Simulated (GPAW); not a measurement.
# A Sn chain with a Ti atom bridging one bond: relaxation, then transmission at several levels, part 2 of 2

Aim: the conductance of a Sn chain with a Ti atom bridging one bond after relaxation, and whether geometry, basis or functional moves it most.

GPAW 26.7.0; GPAW LCAO, PAW setups; relaxation of the junction within the symmetry of its start, lead ends held (the session's first sound run).

So far, transmission at the Fermi level (one spin): step 3 (GPAW, dzp, PBE, GPAW) 1.51; step 4 (basis szp(dzp), PBE, GPAW) 1.53; step 5 (basis sz(dzp), PBE, GPAW) 1.49; step 6 (RPBE) 1.51; step 7 (without the relaxation: geometry = "as built", PBE, GPAW) 1.69.

### Step 9. Comparison (continued)

Ladder, by row:

```tsv
step	code	T at the Fermi level (sum over the listed spins)	conductance (G0)	r.m.s. T(E) from the first	wall time (s)	peak memory (GiB)	threads
dzp	GPAW	1.515	1.517	0	69.06	1.15	1
szp	GPAW	1.526	1.527	0.2028	48	1.12	1
sz	GPAW	1.494	1.496	0.259	35.99	1.03	1
dzp-RPBE	GPAW	1.509	1.511	0.05515	70.9	1.15	1
asbuilt	GPAW	1.689	1.68	0.3811	69.28	1.15	1
```

The transmission, zone mean, sum over the listed spins by energy, zero at the Fermi level:

```tsv
energy (eV)	dzp	szp	sz	dzp-RPBE	asbuilt
-2.0000	0.483	0.540	0.559	0.478	0.955
-1.7500	0.553	0.603	0.637	0.546	0.929
-1.5000	0.774	0.811	0.991	0.762	0.892
-1.4250	0.979	0.953	0.143	0.991	0.877
-1.2500	0.436	0.488	0.540	0.428	0.827
-1.0000	0.634	0.672	0.685	0.626	0.656
-0.7500	2.23	1.99	2.15	2.19	1.56
-0.7000	2.23	2.12	2.10	2.20	1.81
-0.5000	1.90	1.88	1.85	1.88	2.12
-0.2500	1.74	1.74	1.73	1.72	2.05
0.0000	1.51	1.53	1.49	1.51	1.69
0.2500	1.39	1.38	1.32	1.40	0.968
0.5000	1.46	1.45	1.42	1.50	0.882
0.7500	1.49	1.50	1.53	1.51	1.32
1.0000	1.96	1.93	2.00	1.94	2.39
1.2500	2.22	2.21	2.26	2.21	2.62
1.5000	2.37	2.34	2.40	2.40	2.23
1.6250	2.63	2.42	2.51	2.68	1.84
1.6500	2.69	2.45	2.55	2.48	1.85
1.7500	1.85	2.63	2.78	1.84	2.03
1.8250	1.84	2.77	2.67	1.86	2.15
2.0000	1.82	1.75	1.77	1.81	2.28
```

### Step 10. Density threshold 0.01, temperature 700, k-points along the lead 4

The Hamiltonian is taken from the last density. The density threshold is one of the tests that end the cycle; the energy must settle too, so a loose value may not be the test that decides. Temperature enters only through the Fermi window. The lead's own mesh along the current sets its density and potential; where the lead is aligned to the junction's end layer, a rigid shift drops out.

This step: GPAW LCAO, PAW setups; Landauer transmission from Green's functions with principal layers (ASE), zero bias (GPAW 26.7.0).

File run.py:

```python
import json
import numpy as np
from ase import Atoms
from ase.transport.calculators import TransportCalculator
from gpaw import GPAW, FermiDirac
from gpaw.lcao.tools import get_lcao_hamiltonian
from scipy.linalg import eigh

# The junction with lead layers at both ends, along the third cell vector
device = Atoms(
    ['Sn', 'Sn', 'Sn', 'Sn', 'Sn', 'Sn', 'Ti', 'Sn', 'Sn', 'Sn', 'Sn', 'Sn', 'Sn'],
    positions=[
        [4.50000, 4.50000, 1.37500],
        [4.50000, 4.50000, 4.12500],
        [4.50000, 4.50000, 6.87500],
        [4.50000, 4.50000, 9.62500],
        [4.50000, 4.50000, 12.37500],
        [3.10545, 4.50000, 14.80066],
        [5.04007, 4.50000, 16.60000],
        [3.10545, 4.50000, 18.39934],
        [4.50000, 4.50000, 20.82500],
        [4.50000, 4.50000, 23.57500],
        [4.50000, 4.50000, 26.32500],
        [4.50000, 4.50000, 29.07500],
        [4.50000, 4.50000, 31.82500]],
    cell=[[9.0, 0.0, 0.0], [0.0, 9.0, 0.0], [0.0, 0.0, 33.2]],
    pbc=True)

# One principal layer of the lead: the first 3 atoms of the device
lead = Atoms(
    ['Sn', 'Sn', 'Sn'],
    positions=[
        [4.50000, 4.50000, 1.37500],
        [4.50000, 4.50000, 4.12500],
        [4.50000, 4.50000, 6.87500]],
    cell=[[9.0, 0.0, 0.0], [0.0, 9.0, 0.0], [0.0, 0.0, 8.25]],
    pbc=True)

settings = dict(mode='lcao', basis='dzp', xc='PBE', h=0.2,
                occupations=FermiDirac(0.1), maxiter=250,
                mixer=dict(beta=0.1, nmaxold=8, weight=100.0),
                convergence=dict(density=0.01))
energies = np.arange(-2, 2 + 1e-9, 0.025)
eta = 0.0001
n1, n2 = 1, 1
# k and -k transmit alike, so half of the mesh across the current serves
mesh = [(i, j) for i in range(n1) for j in range(n2) if (i, j) <= (-i % n1, -j % n2)]
weights = np.array([1 if (i, j) == (-i % n1, -j % n2) else 2 for i, j in mesh]) / (n1 * n2)

# [... helper functions left out ...]
fermi_lead = ground_state(lead, (1, 1, 4), 'lead.txt')
fermi_device = ground_state(device, (1, 1, 3), 'device.txt')
# [... loop over the mesh left out, but for ...]
        # Shift the lead onto the potential of the device's first layer
        shift = ((H[:, 0, 0] - H0[:, 0, 0]) / S0[0, 0]).real.mean()
# [...]
kT = 8.617333e-5 * 700
bias = [0.1, 0.2, 0.5, 1.0, 1.5, 2.0]
# [... integrals and printing left out ...]
```

On the command line:

```
$ OMP_NUM_THREADS=1 OPENBLAS_NUM_THREADS=1 python run.py
```

Elapsed: 50 s, on 1 thread of Arm Neoverse V1, shared host; peak memory 1.1 GiB.

The run finished with changed settings (conv = 0.01, temperature = 700 and lead_nz = 4); it serves as a test.

Side by side:

```tsv
quantity	this run	sound run	difference
conductance (G₀)	1.5455	1.5168	0.0288
thermopower (μV/K)	7.7177	4.4266	3.29
largest coupling past the next principal layer (eV)	3.882e-7	3.838e-7	4.4e-9
largest misfit of the first principal layer (eV)	0.13693	0.023845	0.113
shift that aligns the lead (eV)	-0.095842	0.012910	-0.109
transmission at the Fermi level (one spin)	1.5468	1.5147	0.0321
```

One result that differs is the largest misfit of the first principal layer, 0.137 eV against 0.0238 eV.

### Step 11. Results

```json
{
  "conductance": "1.52 G₀",
  "transmission at the Fermi level, mean of the spins": "1.51",
  "thermopower": "4.43 μV/K"
}
```

What this shows: In the dzp basis the junction conducts 1.52 G₀ at 300 K, with T = 1.51 a spin at the Fermi level; the sz basis reaches that conductance within 10 %. Relaxation moved atoms by up to 1.5 Å and took the conductance from 1.68 to 1.52 G₀, as a ratio a larger change than the step from dzp to the minimal basis. At the Fermi level two eigenchannels carry the current (1.00 and 0.52). Measured against the first run (dzp), the nearest curve is that of dzp-RPBE (r.m.s. 0.055) and the farthest that of asbuilt (0.38). Over the compared runs wall time goes from 36 s (sz) to 71 s (dzp-RPBE), on a shared host. The leads kept an estimated spacing and the cell its length, so the junction may be under some tension or compression. The geometry comes from the orbital basis, which tends to overbind, and kept the symmetry of the start, so a structure of lower symmetry may lie lower. The run had no spin polarisation, so a magnetic state, which chains and small molecules with open shells often have, wasn't tested. Spin-orbit coupling is left out, which matters for the heavy atoms here. An evenly spaced straight chain is an idealisation: free chains tend to dimerise, zigzag or, where a band edge lies near the Fermi level, turn magnetic. The currents use the zero-bias T(E) throughout, which holds only while the bias is small against the distance to the nearest feature.

[Logs are printed without paths, hosts, clocks, repeated set-up lines and the standing remarks that a program may print on its own settings, such as how far it seeks lower states.]

[Hosts, paths, dates, database ids (printed as entryN), source tags and the programs' standing remarks are cut or masked in the printed files.]
